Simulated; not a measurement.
Computed results, one entry a study.

```xyz
2
Lattice="0.000 2.523 2.523 2.523 0.000 2.523 2.523 2.523 0.000" Properties=species:S:1:pos:R:3 pbc="T T T" subject="Lattice dynamics of BiN (model cell, started as rocksalt type)" method="DFT LDA, scalar-relativistic, plane waves, PAW" program="unnamed code" settings_of_one_run="cutoff 420 eV, 12×12×12 k-mesh, 4×4×4 q-mesh, Gaussian occupations, smearing width 0.02 eV" cost="6 runs, 95 s in all on 8 threads of Arm Neoverse V2, shared host (the runs of this entry)" notes="The structure was built from a prototype and need not be the compound’s stable phase. The program’s warnings: phonon interpolation lacks dipole term and vibrations at or below zero. Where the field response was not run the interpolation lacks the dipole term, so the LO-TO splitting is missing from branches, density of states and sums. Spin-orbit coupling is left out, which can matter for the heavy elements here. The starting cell was built on a prototype and not taken from a measurement, so the phase need not exist. These are harmonic frequencies at zero temperature: anharmonic shifts, linewidths and thermal expansion are left out." space_group_after_relaxation_within_0p01_a="Fm-3m" volume_per_atom="16.1 Å³" gap_on_the_k_mesh="0.195 eV" highest_optical_mode_at_the_zone_centre_no_lo_to_term="-206 cm⁻¹" lowest_optical_zone_centre_mode="-206 cm⁻¹" lowest_mode_on_the_q_mesh_acoustic_modes_at_gamma_apart="-206 cm⁻¹" highest_frequency_on_the_path_or_at_a_solved_wavevector="420 cm⁻¹" imaginary_modes_on_the_4x4x4_q_mesh="yes"
Bi    0.000    0.000    0.000
N     2.523    2.523    2.523
```

[Logs are printed without paths, hosts, clocks, repeated set-up lines and the standing remarks that a program may print on its own settings, such as how far it seeks lower states.]

[Hosts, paths, dates, database ids (printed as entryN), source tags and the programs' standing remarks are cut or masked in the printed files.]
